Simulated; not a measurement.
## Gap series from Cu(111) / 4.75 Å vacuum / Cu(111)

Aim: how fast does the conductance fall with the vacuum gap, starting from Cu(111) / 4.75 Å vacuum / Cu(111)?

Main program and level: unnamed code; plane-wave DFT, PBEsol, PAW files; density and current solved under bias between two reservoirs (Landauer), atoms on ideal sites.

## (1) Set-up

The cell holds 24 atoms: 24 Cu. Cell: a = 2.556 Å, b = 2.556 Å, c = 64.666 Å, α = 90.0°, β = 90.0°, γ = 120.0°. It derives from Cu. Regions: left lead, 12 atoms (12 Cu); right lead, 12 atoms (12 Cu). Vacuum lies along c.

## (2) The sweep at 4.75 Å

The density is solved on a 9×9 mesh with one point along the slab's normal, since vacuum closes the cell; the transmission takes a finer 20×20 mesh, because tunnelling weighs small parts of the zone. The current is taken at 300 K, and the energy step of 0.036 eV resolves that Fermi function; the density is filled with the wider smearing of 0.1 eV, which the coarser mesh needs. The outer part of each lead acts as a reservoir.

Contents of input.yaml:

```yaml
crystal:
  lattice:
    - [2.5561627297, 0.0, 0.0]
    - [-1.2780813649, 2.2137018601, 0.0]
    - [0.0, 0.0, 64.6661588404]
  atoms:
    - { symbol: Cu, position: [0.0, 0.0, 0.1082482728] }
    - { symbol: Cu, position: [0.3333333333, 0.6666666667, 0.1405232395] }
    - { symbol: Cu, position: [0.6666666667, 0.3333333333, 0.1727982063] }
    - { symbol: Cu, position: [0.0, 0.0, 0.2050731731] }
    - { symbol: Cu, position: [0.3333333333, 0.6666666667, 0.2373481399] }
    - { symbol: Cu, position: [0.6666666667, 0.3333333333, 0.2696231067] }
    - { symbol: Cu, position: [0.0, 0.0, 0.3018980735] }
    - { symbol: Cu, position: [0.3333333333, 0.6666666667, 0.3341730403] }
    - { symbol: Cu, position: [0.6666666667, 0.3333333333, 0.3664480071] }
    - { symbol: Cu, position: [0.0, 0.0, 0.3987229739] }
    - { symbol: Cu, position: [0.3333333333, 0.6666666667, 0.4309979407] }
    - { symbol: Cu, position: [0.6666666667, 0.3333333333, 0.4632729075] }
    - { symbol: Cu, position: [0.3333333333, 0.6666666667, 0.5367270925] }
    - { symbol: Cu, position: [0.6666666667, 0.3333333333, 0.5690020593] }
    - { symbol: Cu, position: [0.0, 0.0, 0.6012770261] }
    - { symbol: Cu, position: [0.3333333333, 0.6666666667, 0.6335519929] }
    - { symbol: Cu, position: [0.6666666667, 0.3333333333, 0.6658269597] }
    - { symbol: Cu, position: [0.0, 0.0, 0.6981019265] }
    - { symbol: Cu, position: [0.3333333333, 0.6666666667, 0.7303768933] }
    - { symbol: Cu, position: [0.6666666667, 0.3333333333, 0.7626518601] }
    - { symbol: Cu, position: [0.0, 0.0, 0.7949268269] }
    - { symbol: Cu, position: [0.3333333333, 0.6666666667, 0.8272017937] }
    - { symbol: Cu, position: [0.6666666667, 0.3333333333, 0.8594767605] }
    - { symbol: Cu, position: [0.0, 0.0, 0.8917517272] }
kpoints:
  mp_grid: { grid: [9, 9, 1] }
hamiltonian:
  xc: pbesol
scf:
  occupations: { method: fermi_dirac, width: 0.1 }
  max_iter: 80
output:
  current_voltage:
    leads: [[5, 6], [17, 18]]
    bias: [0.6]
    kmesh: [20, 20]
    de: 0.036
    electrode_ends: [11, 12]
  write_potential: true
  write_density: true
  volumetric_format: npy
  elf: true
```

Launch:

```sh
$ dft run input.yaml --threads 4 --pin off --max-ram 15360MiB --backend cpu --events-out ev --progress --plain --runs-dir out
```

Numbers of over 12 decimals in the logs are rounded to 6 here.

Output:

```text
Engine: dft, x86_64-unknown-linux-gnu
Pseudopotentials: kind: paw
Pseudopotential: Cu, paw, valence charge 19, recommended cutoff 420 eV (normal), Cu.paw
Functional definition: PBEsol
  exchange = pbesol_x
  correlation = pbesol_c
Crystal: 24 atoms, lattice volume = 365.919 Å³
Basis set: ecut = 420 eV, 7315 PW (Γ)
Bands: 274, of which v1, the nominal top of the filled ones, is band 228 counted from 1 (227 counted from 0)
Symmetry: 12 space group operations
Space group: P-3m1 (ITA 164), of the structure as read, at distance tolerance 7.2e-5 Å
k-points: 12 of 81
Non-local potential: Cu, projectors of the file, l = 0: 3, l = 1: 2, l = 2: 3, l = 3: 1
PAW form: soft (Blöchl's): semilocal exchange-correlation on the pseudo side does not see the compensation charge
PAW frozen core: Cu, regenerated for the run's functional, and the local potential with it (the file was generated under x = pbe(κ = 0.804, μ = 0.219515), c = pbe(β = 0.066725))
PAW one-centre angular grid: Cu, 590 points (default); XC on 64 Gauss nodes
Initial density: superposition of atomic densities (neutral atoms: chi_scale 0, normalization atom), corrected by the library's trained network
Initial wavefunctions: pseudopotential atomic-orbital guess
Functional: x = pbesol(κ = 0.804, μ = 0.123457), c = pbesol(β = 0.046)
SCF iter   1: F=—  HF=-158128.404026 eV  |F-HF|=—  |Δ(HF+E_count)|=         —  Δρ=1.87e-2  dr2=1.60e0  ethr=1.77e-3  ⟨swp⟩=6.0  Hψ=11916  notcnv=0  defer=205
preconditioner: auto → LDOS  [metal: Δε(μ)=0.059 eV  Ē_g=9.723 eV  σ=0.100 eV  W_gap=0.15  n_scr=58 (ndim 8)  ℏωp=31.5 eV  f_vac=0.214  D(μ)=6.06/eV (n_scr^D=34)  β→1.0]
SCF iter   2: F=—  HF=-158129.910993 eV  |F-HF|=—  |Δ(HF+E_count)|=    1.51e0  Δρ=5.65e-2  dr2=6.30e0  ethr=3.51e-4  ⟨swp⟩=2.8  Hψ=6882  notcnv=0  defer=348  recentre
SCF iter   3: F=—  HF=-158128.251632 eV  |F-HF|=—  |Δ(HF+E_count)|=    1.66e0  Δρ=4.88e-3  dr2=7.94e-2  ethr=3.51e-4  ⟨swp⟩=2.8  Hψ=6649  notcnv=0  defer=350
SCF iter   4: F=—  HF=-158128.237331 eV  |F-HF|=—  |Δ(HF+E_count)|=   1.43e-2  Δρ=1.11e-3  dr2=4.87e-3  ethr=1.74e-5  ⟨swp⟩=2.2  Hψ=4986  notcnv=0  defer=350
SCF iter   5: F=—  HF=-158128.236905 eV  |F-HF|=—  |Δ(HF+E_count)|=   4.26e-4  Δρ=3.18e-4  dr2=5.47e-4  ethr=1.07e-6  ⟨swp⟩=2.2  Hψ=4645  notcnv=0  defer=350
SCF iter   6: F=—  HF=-158128.236950 eV  |F-HF|=—  |Δ(HF+E_count)|=   4.41e-5  Δρ=1.14e-4  dr2=1.09e-4  ethr=1.20e-7  ⟨swp⟩=2.3  Hψ=4506  notcnv=0  defer=350
SCF iter   7: F=—  HF=-158128.236947 eV  |F-HF|=—  |Δ(HF+E_count)|=   2.64e-6  Δρ=7.06e-5  dr2=2.90e-5  ethr=2.39e-8  ⟨swp⟩=2.1  Hψ=4318  notcnv=0  defer=350
SCF iter   8: F=—  HF=-158128.236828 eV  |F-HF|=—  |Δ(HF+E_count)|=   1.19e-4  Δρ=2.62e-5  dr2=3.47e-6  ethr=6.35e-9  ⟨swp⟩=2.2  Hψ=4696  notcnv=0  defer=350
SCF iter   9: F=—  HF=-158128.236829 eV  |F-HF|=—  |Δ(HF+E_count)|=   1.40e-6  Δρ=2.14e-5  dr2=1.68e-6  ethr=7.61e-10  ⟨swp⟩=2.2  Hψ=4680  notcnv=0  defer=350
SCF iter  10: F=—  HF=-158128.236830 eV  |F-HF|=—  |Δ(HF+E_count)|=   4.22e-7  Δρ=1.64e-5  dr2=9.93e-7  ethr=3.69e-10  ⟨swp⟩=2.1  Hψ=4461  notcnv=0  defer=350
SCF iter  11: F=-158128.236830 eV  HF=-158128.236830 eV  |F-HF|=1.25e-8  |Δ(HF+E_count)|=   1.34e-8  Δρ=4.05e-6  dr2=5.65e-8  ethr=2.19e-11  ⟨swp⟩=13.0  Hψ=19350  notcnv=0
SCF 1 converged in 11 iterations: F = -158128.236830 eV  dr2 = 5.65e-8
  greatest PAW one-centre occupation: 1.000 electrons in one spin orbital (limit 2), on the Cu atom at site 12 (counted from 0), in its partial waves of l = 0
bias +0 V, iteration  1: dr2 5.43e-2 eV, mean Fermi level 11.8056 eV
bias +0 V, iteration  2: dr2 9.43e-3 eV, mean Fermi level 11.8022 eV
bias +0 V, iteration  3: dr2 6.31e-4 eV, mean Fermi level 11.8069 eV
bias +0 V, iteration  4: dr2 1.75e-5 eV, mean Fermi level 11.8067 eV
bias +0 V, iteration  5: dr2 3.26e-5 eV, mean Fermi level 11.8076 eV
bias +0 V, iteration  6: dr2 1.22e-6 eV, mean Fermi level 11.8077 eV
bias +0 V, iteration  7: dr2 3.16e-7 eV, mean Fermi level 11.8079 eV
bias +0 V, iteration  8: dr2 5.63e-8 eV, mean Fermi level 11.8079 eV
bias +0.6 V, iteration  1: dr2 9.36e1 eV, mean Fermi level 11.7923 eV
bias +0.6 V, iteration  2: dr2 1.92e1 eV, mean Fermi level 11.7851 eV
bias +0.6 V, iteration  3: dr2 1.22e0 eV, mean Fermi level 11.8117 eV
bias +0.6 V, iteration  4: dr2 8.79e-2 eV, mean Fermi level 11.7994 eV
bias +0.6 V, iteration  5: dr2 8.77e-3 eV, mean Fermi level 11.7987 eV
bias +0.6 V, iteration  6: dr2 1.00e-3 eV, mean Fermi level 11.7987 eV
bias +0.6 V, iteration  7: dr2 6.05e-5 eV, mean Fermi level 11.7991 eV
bias +0.6 V, iteration  8: dr2 9.53e-6 eV, mean Fermi level 11.7993 eV
bias +0.6 V, iteration  9: dr2 6.00e-6 eV, mean Fermi level 11.7991 eV
bias +0.6 V, iteration 10: dr2 1.62e-6 eV, mean Fermi level 11.7992 eV
bias +0.6 V, iteration 11: dr2 2.41e-7 eV, mean Fermi level 11.7993 eV
bias +0.6 V, iteration 12: dr2 5.27e-8 eV, mean Fermi level 11.7993 eV
transmission: 130 of 1276 steps passed
transmission: 261 of 1276 steps passed
[...]
transmission: 1276 of 1276 steps passed
WARN: The output density's exchange-correlation potential varies sharply where the density is thin. Do not read a vacuum level from v_tot or v_xc, or from such a field of the output density. On a cell that repeats whose density bears no net charge and no dipole along the vacuum's axis use v_es (v_loc + v_h of the components); under efield.dipole_correction with no amplitude use v_es + v_field, which holds any externa [...]
SCF converged after 11 iterations
Free energy (F): -158128.236830 eV
Harris-Foulkes:  -158128.236830 eV  (|F-HF|=1.25e-8)
Internal energy: -158128.035522 eV  (E = F + TS)
E sigma→0 (E₀):  -158128.136176 eV
Entropy (-TS):   -0.201308 eV (-8.388 meV/atom)
Fermi energy:    11.803477 eV
--- Per-component energies (eV) ---
  E_band       = -10838.266226
  E_kinetic    = 7198.592407
  E_local      = -1110958.204707  (includes V_loc(G=0)·N_el)
  E_nonlocal   = 9408.134752
  E_hartree    = 548540.228763
  E_xc         = -2129.983686
  E_vxc        = -2760.439658  (∫ρ·V_xc dr)
  E_paw        = -39042.867530  (= ΣΔE_a)
  E_vpaw       = -10806.608960  (= ΣTr[D̂ρ^β])
  E_aug_tail   = 0.006280  (compensation charges beyond the density's cutoff)
  E_ewald      = 428851.109346
  E_core_change = 4.948853  (= ΣΔE_core)
  E_smearing   = -0.201308  (= −TS)
  E_closure    = 0.000000  (closes the sum)
  Σ components = -158128.236830   (vs F -158128.236830, Δ=0.00e0)
--- Band table (eV; the first three rows and the last of 12) ---
  k-point 0: bands = [... 224 lower, 10.1295, 10.1295, 10.1295, 10.1295, 10.1448, 10.2184, 10.2202, 10.2202, ... 42 higher]
  k-point 1: bands = [... 224 lower, 10.1312, 10.1387, 10.1387, 10.1614, 10.2228, 10.2228, 10.2362, 10.2363, ... 42 higher]
  k-point 2: bands = [... 224 lower, 10.2297, 10.2298, 10.2431, 10.2433, 10.3053, 10.3313, 10.6897, 10.7229, ... 42 higher]
  k-point 11: bands = [... 224 lower, 15.0956, 15.0960, 15.0978, 15.0978, 15.2070, 15.2070, 15.2174, 15.2178, ... 42 higher]
--- Current–voltage curve ---
  leads      : [5, 6] from 7.00 to 29.96 and [17, 18] from 34.71 to 57.67 Å, reservoirs outside 21.61 and 43.06
  electrodes : end at 29.96 and 34.71 Å
  density    : 280 bands, filled at a thermal energy of 1.000e-1 eV; current at 300 K
  bias (V)   current (A)   every other point   every other energy   edges, levels   drop (V)   electrons moved   misfit (meV)   iterations
        +0      0.0000e0            0.0000e0             0.0000e0        0.0000e0     +0.000            0.00e0           43.5   8
      +0.6     1.8015e-6           1.5197e-6            1.8014e-6      3.1236e-13     +0.560           5.26e-3           46.1   12
  At 0 V the conductance is 3.5027e-6 S, 6.1901e13 S/m².
```

Wall time 2.8 min (4 threads of Intel Xeon Platinum 8375C at 2.90GHz (Ice Lake), shared host); peak memory 3.8 GiB.

Reading the cycles: dr2 is the Hartree energy of the density residual (eV), the measure of convergence; HF is the Harris–Foulkes estimate of the energy, which meets the free energy F at convergence.

This step gave:

| Item | Value |
| --- | --- |
| free energy | -158128.2368 eV |
| energy at zero smearing | -158128.1362 eV |
| Fermi energy | 11.80 eV |
| conductance at 0 V | 6.19e13 S/m² |
| conductance at 0 V per cell | 0.04521 G₀ |
| current at 0.6 V | 1.80e-6 A |
| voltage drop at 0.6 V | 0.5595 V |
| cell area | 5.659 Å² |
| I/V at the lowest positive bias, per cell | 0.03875 G₀ |

Cell area 5.659 Å². Current through one cell, I against bias:

```
bias (V)  current through one cell, I (μA)
   0.000                                 0
   0.600                              1.80
```

Curves for up to five of the biases; the window between the two Fermi levels is ±V/2. The transmission per spin, zone mean by energy, zero at the mean Fermi level; read off at these points:

```
energy (eV)     0 V   0.6 V
     -0.576       -  0.0313
     -0.504       -  0.0324
     -0.468       -  0.0322
     -0.396       -  0.0321
     -0.360       -  0.0329
     -0.288  0.0431  0.0339
     -0.252  0.0441  0.0320
     -0.216  0.0443  0.0329
     -0.180  0.0417  0.0339
     -0.144  0.0430  0.0349
     -0.072  0.0456  0.0371
     -0.036  0.0466  0.0382
      0.000  0.0460  0.0394
      0.036  0.0432  0.0406
      0.072  0.0447  0.0418
      0.144  0.0479  0.0441
      0.180  0.0497  0.0450
      0.252  0.0536  0.0415
      0.288  0.0557  0.0386
      0.360       -  0.0411
      0.396       -  0.0424
      0.468       -  0.0449
      0.504       -  0.0458
      0.576       -  0.0430
```

Table of open channels of the leads at 0 V, zone mean by energy, zero at the Fermi level:

```
energy (eV)  channels left  channels right
     -0.288          0.802           0.802
     -0.252          0.802           0.802
     -0.216          0.802           0.802
     -0.180          0.802           0.802
     -0.144          0.802           0.802
     -0.108          0.802           0.802
     -0.072          0.802           0.802
     -0.036          0.802           0.802
      0.000          0.802           0.802
      0.036          0.787           0.787
      0.072          0.787           0.787
      0.108          0.787           0.787
      0.144          0.787           0.787
      0.180          0.787           0.787
      0.216          0.787           0.787
      0.252          0.787           0.787
      0.288          0.787           0.787
```

The Hartree potential energy less that at 0 V, planar mean, 0.6 V by z:

```
z (Å)  Hartree potential energy less that at 0 V, planar mean, 0.6 V (eV)
  0.0                                                             -0.0116
  2.5                                                               0.126
  5.0                                                               0.258
  7.5                                                               0.289
 10.0                                                               0.288
 12.5                                                               0.285
 15.0                                                               0.282
 17.5                                                               0.280
 20.0                                                               0.276
 22.5                                                               0.276
 25.0                                                               0.277
 27.5                                                               0.271
 30.0                                                               0.274
 32.5                                                              0.0514
 35.0                                                              -0.251
 37.5                                                              -0.244
 40.0                                                              -0.266
 42.5                                                              -0.280
 45.0                                                              -0.287
 47.5                                                              -0.295
 50.0                                                              -0.299
 52.5                                                              -0.303
 55.0                                                              -0.304
 57.5                                                              -0.304
 60.0                                                              -0.262
 62.5                                                              -0.130
```

Valence density in the ca plane at fractional y = 0.000, with atoms of Cu within 0.2 Å of it. It is the smooth field of the valence electrons, not physical close to the nuclei.

Values in e/Å³, 5 rows by 16 columns, each cell a mean:
```
 0  0  0  0  8  9  0  0  0  0  2 14  0  0  0  0
 1  0  1  0  1  1  0  1  0  1  0  1  0  0  0  0
 1  1  1  1  0  0  1  1  0  1  0  0  0  0  0  0
 0  0  0  0  2  2  0  0  0  0  1  3  0  0  0  0
 0  0  0  0 14 16  0  0  0  0  4 26  0  0  0  0
```
Columns run along c (16.0 Å, from fractional 0.72 to 0.97 of the cell), rows up along a (2.6 Å). Atoms in or near the plane, at fractional coordinates: Cu at (0.79, 0.00), Cu at (0.89, 0.00).

ELF in the ca plane at fractional y = 0.000, with atoms of Cu within 0.2 Å of it. It is the smooth field of the valence electrons, not physical close to the nuclei.

Ten even steps from '0' (0.00) to '9' (0.83), each cell a mean:
```
33222222232247622332222222322377311100000000
22222222222223322222222222222233211100000000
22222222222222222222222222122222222100000000
12222222222322222222222222222222222100000000
12222222222222222222222222222222222100000000
22222222222222222222222222222222211100000000
32222222222236522322222222222255311100000000
33322223332259832333222233322399411100000000
```
Columns run along c (16.0 Å, from fractional 0.72 to 0.97 of the cell), rows up along a (2.6 Å). Atoms in or near the plane, at fractional coordinates: Cu at (0.79, 0.00), Cu at (0.89, 0.00).

Electrostatic potential energy in the ca plane at fractional y = 0.000, with atoms of Cu within 0.2 Å of it. With pseudopotentials it is smooth inside the atoms' cores, unlike the true potential.

Ten even steps from '0' (-40 eV) to '9' (17 eV), each cell a mean:
```
99999999999610038999999999997200279999999999
98889998889842268988899988898522589999999999
87678986689987789876789876799877899999999999
85568875579998999864689855689999999999999999
86578976579988899865689865789988999999999999
88789988789864479987899987898744699999999999
99999999999720048999999999998300389999999999
99999999999600028999999999997100179999999999
```
Columns run along c (16.0 Å, from fractional 0.72 to 0.97 of the cell; values clipped at the 3rd and 97th percentile), rows up along a (2.6 Å). Atoms in or near the plane, at fractional coordinates: Cu at (0.79, 0.00), Cu at (0.89, 0.00).

I/V at 0.6 V is 0.03875 G0 per cell.

By hand: at 0.6 V the transmission averages 0.0387 per spin between −V/2 and V/2, so I ≈ G0 T V = 7.748×10⁻⁵ S × 0.0387 × 0.6 V = 1.8e-6 A, against 1.8e-6 A from the program's sum.

(Continued in part 2 of 2.)

[Logs are printed without paths, hosts, clocks, repeated set-up lines and the standing remarks that a program may print on its own settings, such as how far it seeks lower states.]

[Hosts, paths, dates, database ids (printed as entryN), source tags and the programs' standing remarks are cut or masked in the printed files.]
